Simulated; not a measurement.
**Photoemission of the MXene Hf3C2 with O ends**

Wanted: the XPS lines and the band structure of the MXene Hf3C2 with O ends.

Calculated with an electronic-structure code; DFT, PBE, plane-wave PAW, default files, scalar-relativistic, in the first sound run; inputs show where later runs differ.

## Step 1: The structure

The cell holds 7 atoms: 2 O, 3 Hf and 2 C. Cell: a = 3.250 Å, b = 3.250 Å, c = 21.700 Å, α = 90.0°, β = 90.0°, γ = 120.0°. It derives from Hf3C2. How the cell was made: MXene sheet; termination: O; lattice typed at the start. Regions: L1, 1 atom (1 O); L2, 1 atom (1 Hf); L3, 1 atom (1 C); in, 2 atoms (1 Hf and 1 C); rest, 2 atoms (1 Hf and 1 O). Vacuum lies along c.

## Step 2: Relaxing the atoms

Levels and vacuum steps follow bond lengths, so the atoms are relaxed first.

Contents of input.yaml:

```yaml
crystal:
  lattice:
    - [3.25, 0.0, 0.0]
    - [-1.625, 2.8145825623, 0.0]
    - [0.0, 0.0, 21.7]
  atoms:
    - { symbol: O, position: [0.666666667, 0.333333333, 0.65437788] }
    - { symbol: Hf, position: [0.333333333, 0.666666667, 0.610599078] }
    - { symbol: C, position: [0.0, 0.0, 0.555299539] }
    - { symbol: Hf, position: [0.666666667, 0.333333333, 0.5] }
    - { symbol: C, position: [0.333333333, 0.666666667, 0.444700461] }
    - { symbol: Hf, position: [0.0, 0.0, 0.389400922] }
    - { symbol: O, position: [0.666666667, 0.333333333, 0.34562212] }
kpoints:
  mp_grid: { grid: [12, 12, 1] }
scf:
  occupations: { method: fermi_dirac, width: 0.05 }
  n_extra_bands: 8
hamiltonian:
  xc: pbe
  pseudopotentials: { kind: paw }
output:
  forces: true
  write_potential: true
  volumetric_format: []
relax:
  f_tol: 0.03
  max_steps: 45
  cell: { fix: [c, alpha, beta] }
```

Launch:

```bash
dft run input.yaml --threads 4 --pin off --max-ram 12288MiB --backend cpu --events-out ev --progress --plain --runs-dir out
```

Numbers of over 12 decimals in the logs are rounded to 6 here.

Output:

```text
scf.n_extra_bands = 8 over 49 filled bands (N_el = 98.0): the run solves 57 bands
Engine: dft, aarch64-unknown-linux-gnu
Pseudopotentials: kind: paw
Pseudopotential: O, paw, valence charge 6, recommended cutoff 420 eV (normal), O.paw
Pseudopotential: Hf, paw, valence charge 26, recommended cutoff 420 eV (normal), Hf.paw
Pseudopotential: C, paw, valence charge 4, recommended cutoff 420 eV (normal), C.paw
Functional definition: PBE
  parameter kappa = 0.804
  parameter beta = 0.066725
  exchange = pbe_x(kappa = kappa, mu = beta*pi^2/3)
  correlation = pbe_c(beta = beta)
Crystal: 7 atoms, lattice volume = 198.498 Å³
Basis set: ecut = 420 eV, 3949 PW (Γ), exchange–correlation on 48×48×300 points (8 copies of the dense FFT grid, shifted against one another)
Bands: 57, of which v1, the nominal top of the filled ones, is band 49 counted from 1 (48 counted from 0)
Symmetry: 12 space group operations
Space group: P-3m1 (ITA 164), of the structure as read, at distance tolerance 5.8e-5 Å
k-points: 19 of 144
Non-local potential: O, projectors of the file, l = 0: 2, l = 1: 2, l = 2: 1
Non-local potential: Hf, projectors of the file, l = 0: 3, l = 1: 2, l = 2: 2, l = 3: 3
Non-local potential: C, projectors of the file, l = 0: 2, l = 1: 2, l = 2: 1
PAW form: soft (Blöchl's): semilocal exchange-correlation on the pseudo side does not see the compensation charge
PAW one-centre angular grid: O, 110 points (default); XC on 64 Gauss nodes
PAW one-centre angular grid: Hf, 590 points (default); XC on 64 Gauss nodes
PAW one-centre angular grid: C, 110 points (default); XC on 64 Gauss nodes
Initial density: superposition of atomic densities (neutral atoms: chi_scale 0, normalization atom), corrected by the library's trained network
Initial wavefunctions: pseudopotential atomic-orbital guess
Functional: x = pbe(κ = 0.804, μ = 0.219515), c = pbe(β = 0.066725)
SCF iter   1: F=—  HF=-48807.477162 eV  |F-HF|=—  |Δ(HF+E_count)|=         —  Δρ=4.54e-3  dr2=7.95e-2  ethr=1.77e-3  ⟨swp⟩=7.1  Hψ=4466  notcnv=0  defer=23
preconditioner: auto → LDOS  [metal: Δε(μ)=0.107 eV  Ē_g=17.092 eV  σ=0.050 eV  W_gap=0.43  n_scr=58 (ndim 8)  ℏωp=25.3 eV  f_vac=0.594  D(μ)=0.80/eV (n_scr^D=4)  β→1.0]
SCF iter   2: F=—  HF=-48807.481906 eV  |F-HF|=—  |Δ(HF+E_count)|=   4.74e-3  Δρ=4.01e-3  dr2=4.90e-2  ethr=8.11e-5  ⟨swp⟩=3.2  Hψ=2433  notcnv=0  defer=42
SCF iter   3: F=—  HF=-48807.471324 eV  |F-HF|=—  |Δ(HF+E_count)|=   1.06e-2  Δρ=5.31e-4  dr2=7.90e-4  ethr=5.00e-5  ⟨swp⟩=2.1  Hψ=1853  notcnv=0  defer=42
SCF iter   4: F=—  HF=-48807.471110 eV  |F-HF|=—  |Δ(HF+E_count)|=   2.14e-4  Δρ=1.53e-4  dr2=6.61e-5  ethr=8.06e-7  ⟨swp⟩=2.9  Hψ=2493  notcnv=0  defer=42
SCF iter   5: F=—  HF=-48807.470930 eV  |F-HF|=—  |Δ(HF+E_count)|=   1.79e-4  Δρ=4.79e-5  dr2=2.03e-6  ethr=6.75e-8  ⟨swp⟩=2.1  Hψ=1974  notcnv=0  defer=42
SCF iter   6: F=—  HF=-48807.470938 eV  |F-HF|=—  |Δ(HF+E_count)|=   7.52e-6  Δρ=1.31e-5  dr2=2.49e-7  ethr=2.07e-9  ⟨swp⟩=2.9  Hψ=2538  notcnv=0  defer=42
SCF iter   7: F=-48807.470939 eV  HF=-48807.470939 eV  |F-HF|=4.37e-8  |Δ(HF+E_count)|=   1.14e-6  Δρ=3.45e-6  dr2=1.20e-8  ethr=1.02e-10  ⟨swp⟩=13.8  Hψ=11874  notcnv=0
SCF 1 converged in 7 iterations: F = -48807.470939 eV  dr2 = 1.20e-8
  greatest PAW one-centre occupation: 0.999 electrons in one spin orbital (limit 2), on the Hf atom at site 5 (counted from 0), in its partial waves of l = 0
relax step   1: F+E_penalty+E_count = -48807.47093899 eV  Δ(F+E_penalty+E_count) = +0.000e0 eV  max|allowed force component| = 4.217e0 eV/Å  Δτ_max = 0.0000 Å  P = +11.003 GPa  Ω = 198.498 Å³  fix = [c, alpha, beta]  reactions: c +17.930 GPa  (7 SCF iters, dr2 threshold 1.00e-7 eV, accepted)
Crystal: 7 atoms, lattice volume = 203.837 Å³
Basis set: ecut = 420 eV, 4033 PW (Γ), exchange–correlation on 48×48×300 points (8 copies of the dense FFT grid, shifted against one another)
Initial density: handed on by an earlier stage of this run
Initial wavefunctions: those handed on with the density
iter 1 solved again at ethr=2.77e-4 eV; its pass at ethr=3.10e-3 eV (dr2=2.71e-1 eV) is discarded
SCF iter   1: F=—  HF=-48808.667607 eV  |F-HF|=—  |Δ(HF+E_count)|=         —  Δρ=1.39e-2  dr2=2.74e-1  ethr=2.77e-4  ⟨swp⟩=2.2  Hψ=6060  notcnv=0
preconditioner: auto → LDOS  [insulator: Δε(μ)=0.265 eV  Ē_g=17.035 eV  σ=0.050 eV  W_gap=0.60  n_scr=58 (ndim 8)  ℏωp=24.9 eV  f_vac=0.577  D(μ)=0.43/eV (n_scr^D=4)  ε∞_Penn≈3.1  β→1.0]
SCF iter   2: F=—  HF=-48808.699931 eV  |F-HF|=—  |Δ(HF+E_count)|=   3.23e-2  Δρ=1.13e-2  dr2=3.83e-1  ethr=2.77e-4  ⟨swp⟩=3.9  Hψ=2115  notcnv=0
SCF iter   3: F=—  HF=-48808.640063 eV  |F-HF|=—  |Δ(HF+E_count)|=   5.99e-2  Δρ=4.45e-3  dr2=1.06e-1  ethr=2.77e-4  ⟨swp⟩=3.6  Hψ=1803  notcnv=0  defer=31
SCF iter   4: F=—  HF=-48808.625959 eV  |F-HF|=—  |Δ(HF+E_count)|=   1.41e-2  Δρ=1.59e-3  dr2=5.79e-3  ethr=1.08e-4  ⟨swp⟩=2.4  Hψ=1503  notcnv=0  defer=31
SCF iter   5: F=—  HF=-48808.624529 eV  |F-HF|=—  |Δ(HF+E_count)|=   1.43e-3  Δρ=3.38e-4  dr2=5.12e-4  ethr=5.91e-6  ⟨swp⟩=2.5  Hψ=1771  notcnv=0  defer=31
SCF iter   6: F=—  HF=-48808.624355 eV  |F-HF|=—  |Δ(HF+E_count)|=   1.74e-4  Δρ=1.01e-4  dr2=2.24e-5  ethr=5.22e-7  ⟨swp⟩=2.0  Hψ=1377  notcnv=0  defer=31
SCF iter   7: F=—  HF=-48808.624358 eV  |F-HF|=—  |Δ(HF+E_count)|=   3.19e-6  Δρ=3.04e-5  dr2=9.13e-7  ethr=2.29e-8  ⟨swp⟩=2.2  Hψ=1909  notcnv=0  defer=31
SCF iter   8: F=-48808.624359 eV  HF=-48808.624359 eV  |F-HF|=1.06e-7  |Δ(HF+E_count)|=   7.21e-7  Δρ=1.05e-5  dr2=1.07e-7  ethr=7.14e-10  ⟨swp⟩=11.1  Hψ=10280  notcnv=0
SCF 2 converged in 8 iterations: F = -48808.624359 eV  dr2 = 1.07e-7
  Residual-converged pass: ⟨swp⟩=1.0  Hψ=1159  notcnv=0  max |occ|·‖R‖ = 7.0e-9 eV (tolerance 1.0e-8 eV)  dr2=1.07e-7  dr2_onsite=6.47e-8  max |Δocc| = 1.1e-11
relax step   2: F+E_penalty+E_count = -48808.62435918 eV  Δ(F+E_penalty+E_count) = -1.153e0 eV  max|allowed force component| = 1.040e0 eV/Å  Δτ_max = 0.1944 Å  P = +3.810 GPa  Ω = 203.837 Å³  energy of the carried Pulay correction = -7.226e-3 eV  fix = [c, alpha, beta]  reactions: c +7.890 GPa  (8 SCF iters, dr2 threshold 7.00e-7 eV, accepted)
Crystal: 7 atoms, lattice volume = 198.278 Å³
iter 1 solved again at ethr=7.05e-4 eV; its pass at ethr=3.10e-3 eV (dr2=6.91e-1 eV) is discarded
SCF iter   1: F=—  HF=-48809.039218 eV  |F-HF|=—  |Δ(HF+E_count)|=         —  Δρ=1.40e-2  dr2=6.96e-1  ethr=7.05e-4  ⟨swp⟩=1.8  Hψ=5479  notcnv=0
preconditioner: auto → LDOS  [metal: Δε(μ)=0.064 eV  Ē_g=16.998 eV  σ=0.050 eV  W_gap=0.31  n_scr=58 (ndim 8)  ℏωp=25.3 eV  f_vac=0.563  D(μ)=0.93/eV (n_scr^D=6)  β→1.0]
[...]
SCF iter   5: F=—  HF=-48808.889676 eV  |F-HF|=—  |Δ(HF+E_count)|=   1.92e-4  Δρ=1.66e-4  dr2=1.29e-4  ethr=5.13e-7  ⟨swp⟩=2.3  Hψ=1983  notcnv=0  defer=39
SCF iter   6: F=—  HF=-48808.889651 eV  |F-HF|=—  |Δ(HF+E_count)|=   2.53e-5  Δρ=3.21e-5  dr2=1.96e-6  ethr=1.32e-7  ⟨swp⟩=2.2  Hψ=1887  notcnv=0  defer=39
SCF iter   7: F=-48808.889652 eV  HF=-48808.889652 eV  |F-HF|=1.13e-7  |Δ(HF+E_count)|=   1.59e-6  Δρ=1.27e-5  dr2=3.39e-7  ethr=7.14e-10  ⟨swp⟩=13.2  Hψ=12807  notcnv=0
SCF 3 converged in 7 iterations: F = -48808.889652 eV  dr2 = 3.39e-7
relax step   3: F+E_penalty+E_count = -48808.88965205 eV  Δ(F+E_penalty+E_count) = -2.653e-1 eV  max|allowed force component| = 4.806e-1 eV/Å  Δτ_max = 0.1984 Å  P = +2.350 GPa  Ω = 198.278 Å³  energy of the carried Pulay correction = +3.029e-4 eV  fix = [c, alpha, beta]  reactions: c +1.965 GPa  (7 SCF iters, dr2 threshold 7.00e-7 eV, accepted)
[...]
relax step   4: F+E_penalty+E_count = -48808.92499101 eV  Δ(F+E_penalty+E_count) = -3.534e-2 eV  max|allowed force component| = 3.446e-1 eV/Å  Δτ_max = 0.0184 Å  P = +0.086 GPa  Ω = 201.578 Å³  energy of the carried Pulay correction = -4.192e-3 eV  fix = [c, alpha, beta]  reactions: c +0.246 GPa  (6 SCF iters, dr2 threshold 7.00e-7 eV, accepted)
[...]
relax step   5: F+E_penalty+E_count = -48808.93220177 eV  Δ(F+E_penalty+E_count) = -7.211e-3 eV  max|allowed force component| = 4.028e-2 eV/Å  Δτ_max = 0.0172 Å  P = +0.038 GPa  Ω = 201.656 Å³  energy of the carried Pulay correction = -4.297e-3 eV  fix = [c, alpha, beta]  reactions: c +0.089 GPa  (5 SCF iters, dr2 threshold 7.00e-7 eV, accepted)
[...]
relax step   6: F+E_penalty+E_count = -48808.93223615 eV  Δ(F+E_penalty+E_count) = -3.438e-5 eV  max|allowed force component| = 5.986e-2 eV/Å  Δτ_max = 0.0055 Å  P = -0.011 GPa  Ω = 201.663 Å³  energy of the carried Pulay correction = -4.307e-3 eV  fix = [c, alpha, beta]  reactions: c -0.080 GPa  (5 SCF iters, dr2 threshold 1.01e-7 eV, accepted)
[...]
relax step   7: F+E_penalty+E_count = -48808.93235911 eV  Δ(F+E_penalty+E_count) = -1.230e-4 eV  max|allowed force component| = 2.148e-3 eV/Å  Δτ_max = 0.0027 Å  P = -0.001 GPa  Ω = 201.677 Å³  energy of the carried Pulay correction = -4.325e-3 eV  fix = [c, alpha, beta]  reactions: c -0.004 GPa  (5 SCF iters, dr2 threshold 2.24e-7 eV, accepted)
Initial wavefunctions: pseudopotential atomic-orbital guess (no wavefunctions were taken with the density)
iter 1 solved again at ethr=5.26e-7 eV; its pass at ethr=3.10e-3 eV (dr2=5.15e-4 eV) is discarded
SCF iter   1: F=—  HF=-48808.936352 eV  |F-HF|=—  |Δ(HF+E_count)|=         —  Δρ=8.54e-5  dr2=1.77e-6  ethr=5.26e-7  ⟨swp⟩=4.1  Hψ=7734  notcnv=0
SCF iter   2: F=—  HF=-48808.936651 eV  |F-HF|=—  |Δ(HF+E_count)|=   2.99e-4  Δρ=4.33e-5  dr2=3.18e-6  ethr=1.81e-9  ⟨swp⟩=3.6  Hψ=2987  notcnv=0
SCF iter   3: F=—  HF=-48808.936649 eV  |F-HF|=—  |Δ(HF+E_count)|=   1.41e-6  Δρ=1.64e-5  dr2=6.81e-7  ethr=1.81e-9  ⟨swp⟩=2.1  Hψ=2027  notcnv=0
SCF iter   4: F=—  HF=-48808.936649 eV  |F-HF|=—  |Δ(HF+E_count)|=   1.81e-7  Δρ=3.19e-6  dr2=3.40e-8  ethr=6.95e-10  ⟨swp⟩=2.0  Hψ=1917  notcnv=0
SCF iter   5: F=—  HF=-48808.936649 eV  |F-HF|=—  |Δ(HF+E_count)|=   3.80e-8  Δρ=7.46e-7  dr2=1.06e-9  ethr=3.47e-11  ⟨swp⟩=3.1  Hψ=2181  notcnv=0
SCF iter   6: F=—  HF=-48808.936649 eV  |F-HF|=—  |Δ(HF+E_count)|=   4.99e-8  Δρ=2.42e-7  dr2=5.99e-11  ethr=1.00e-12  ⟨swp⟩=11.6  Hψ=9868  notcnv=0
SCF iter   7: F=-48808.936649 eV  HF=-48808.936649 eV  |F-HF|=2.91e-10  |Δ(HF+E_count)|=   1.58e-8  Δρ=6.06e-8  dr2=4.86e-12  ethr=1.00e-12  ⟨swp⟩=8.3  Hψ=6825  notcnv=0
SCF 8 converged in 7 iterations: F = -48808.936649 eV  dr2 = 4.86e-12
relax step   8: F+E_penalty+E_count = -48808.93664931 eV  Δ(F+E_penalty+E_count) = -4.290e-3 eV  max|allowed force component| = 2.398e-3 eV/Å  Δτ_max = 0.0000 Å  P = +0.016 GPa  Ω = 201.677 Å³  fix = [c, alpha, beta]  reactions: c -0.003 GPa  stress off target by 2.50e-2 GPa on what of the cell is left free  SCF on the basis re-selected at this cell (its energy is not comparable with the rows above)  (7 SCF iters)
basis re-selected at this cell: Δ(F+E_penalty+E_count) = -4.290e-3 eV, ΔP = +0.017 GPa vs the last step (what re-selecting the basis moved, of the pressure what is left beyond the Pulay correction that the steps carried, after the strain that the cell walked since its last selection, with what the two solves' SCF thresholds leave and, on support functions, any second-order correction that the steps lacked; it is no m [...]
WARN: The output density's exchange-correlation potential varies sharply where the density is thin. Do not read a vacuum level from v_tot or v_xc, or from such a field of the output density. On a cell that repeats whose density bears no net charge and no dipole along the vacuum's axis use v_es (v_loc + v_h of the components); under efield.dipole_correction with no amplitude use v_es + v_field, which holds any externa [...]
SCF converged after 7 iterations
Free energy (F): -48808.936649 eV
Harris-Foulkes:  -48808.936649 eV  (|F-HF|=2.91e-10)
Internal energy: -48808.930885 eV  (E = F + TS)
E sigma→0 (E₀):  -48808.933767 eV
Entropy (-TS):   -0.005765 eV (-0.824 meV/atom)
Fermi energy:    4.859967 eV
--- Per-component energies (eV) ---
  E_band       = -1129.045876
  E_kinetic    = 1792.152757
  E_local      = -142405.653366  (includes V_loc(G=0)·N_el)
  E_nonlocal   = -3581.234080
  E_hartree    = 69993.127414
  E_xc         = -1144.629153
  E_vxc        = -1107.215968  (∫ρ·V_xc dr)
  E_paw        = -21296.296635  (= ΣΔE_a)
  E_vpaw       = 4186.644827  (= ΣTr[D̂ρ^β])
  E_aug_tail   = 0.004902  (compensation charges beyond the density's cutoff)
  E_ewald      = 47833.597275
  E_smearing   = -0.005765  (= −TS)
  E_closure    = 0.000000  (closes the sum)
  Σ components = -48808.936649   (vs F -48808.936649, Δ=0.00e0)
--- Forces (eV/Å), atoms counted from 1 ---
  atom   1  O      0.00000000    -0.00000000     0.00069796
  atom   2  Hf     0.00000000    -0.00000000    -0.00239834
  atom   3  C     -0.00000000    -0.00000000     0.00213916
  atom   4  Hf     0.00000000     0.00000000     0.00000000
  atom   5  C      0.00000000     0.00000000    -0.00213916
  atom   6  Hf     0.00000000     0.00000000     0.00239834
  atom   7  O     -0.00000000     0.00000000    -0.00069796
  max |Σ_I F_I| component: 3.70e-17 eV/Å
--- Stress (GPa, compression-positive) ---
        0.024983      -0.000000      -0.000000
        0.000000       0.024983       0.000000
       -0.000000       0.000000      -0.002874
  P = ⅓ Tr σ = 0.0157 GPa (0.157 kbar)
--- Band table (eV; the first three rows and the last of 19) ---
  k-point 0: bands = [... 45 lower, 3.0196, 4.1911, 5.1387, 5.1387, 6.6962, 6.6962, 6.7195, 7.6438, ... 4 higher]
  k-point 1: bands = [... 45 lower, 3.0211, 4.3061, 4.4118, 4.7846, 6.4316, 7.0331, 7.1260, 7.7502, ... 4 higher]
  k-point 2: bands = [... 45 lower, 2.9967, 3.2472, 4.1399, 4.2634, 5.9356, 7.4280, 7.4614, 7.8784, ... 4 higher]
  k-point 18: bands = [... 45 lower, 1.7261, 2.3647, 2.3647, 2.5924, 7.6150, 7.6150, 8.3246, 8.3246, ... 4 higher]
--- Relaxed structure (7 steps of the walk, 7 accepted, 1 SCFs on fresh bases) ---
  F+E_penalty+E_count = -48808.93664931 eV   max|allowed force component| = 2.398e-3 eV/Å   (the final SCF, on the basis selected at the relaxed cell)
  cell:  # Å, volume = 201.6770 Å³
    - [3.275917, 0, 0]
    - [-1.637959, 2.837028, 0]
    - [0, 0, 21.7]
  atoms:
    - { symbol: O, position: [0.666667, 0.333333, 0.669144] }
    - { symbol: Hf, position: [0.333333, 0.666667, 0.625939] }
    - { symbol: C, position: [1.3073451412698987e-17, -2.7098487106452197e-17, 0.562235] }
    - { symbol: Hf, position: [0.666667, 0.333333, 0.500000] }
    - { symbol: C, position: [0.333333, 0.666667, 0.437765] }
    - { symbol: Hf, position: [9.895665306707772e-18, -3.3454059318434627e-17, 0.374061] }
    - { symbol: O, position: [0.666667, 0.333333, 0.330856] }
```

Wall time 26 s (4 threads of Arm Neoverse V1, shared host); peak memory 0.85 GiB; 1.7 min of CPU time.

Relaxation path:

```csv
step,energy less that of the first step (eV),largest force component (eV/Å),pressure (GPa),volume (Å³)
1,0.0000,4.2168,11.00,198.50
2,-1.1534,1.0396,3.81,203.84
3,-1.4187,0.4806,2.35,198.28
4,-1.4541,0.3446,0.09,201.58
5,-1.4613,0.0403,0.04,201.66
6,-1.4613,0.0599,-0.01,201.66
7,-1.4614,0.0021,0.00,201.68
8*,-1.4657,0.0024,0.02,201.68
```

Relaxation steps marked * repeat the geometry before them on a plane-wave basis chosen anew for their cell, so energy and pressure can jump there.

Forces are held to the 12 operations that the run works with; a distortion that breaks them can't arise in this run.

```csv
cell as run,before,after,change
a (Å),3.250,3.276,+0.8 %
b (Å),3.250,3.276,+0.8 %
```

The atoms that moved most (Å, along periodic axes as changes of fractional coordinates times the final cell, across vacuum about the mean position):

```csv
atom,dx,dy,dz,length
Hf2,0.000,0.000,0.333,0.333
Hf6,0.000,0.000,-0.333,0.333
O1,0.000,0.000,0.320,0.320
O7,0.000,0.000,-0.320,0.320
C3,0.000,0.000,0.150,0.150
C5,0.000,0.000,-0.150,0.150
```

Numbers from this step:

```
free energy               : -48808.9366 eV
energy at zero smearing   : -48808.9338 eV
smearing term TS          : 0.005765 eV
Fermi energy              : 4.860 eV
symmetry operations       : 12
pressure                  : 0.01570 GPa
work function, upper face : 5.156 eV
work function, lower face : 5.156 eV
```

The relaxation ends with a largest force component of 0.0024 eV/Å.

(Continued in part 2 of 4.)

[Logs are printed without paths, hosts, clocks, repeated set-up lines and the standing remarks that a program may print on its own settings, such as how far it seeks lower states.]

[Hosts, paths, dates, database ids (printed as entryN), source tags and the programs' standing remarks are cut or masked in the printed files.]

[Maps of the electrostatic potential energy from the program leave out the sawtooth potential of an applied field or a dipole correction, so their vacuum need not be flat; work functions include it.]
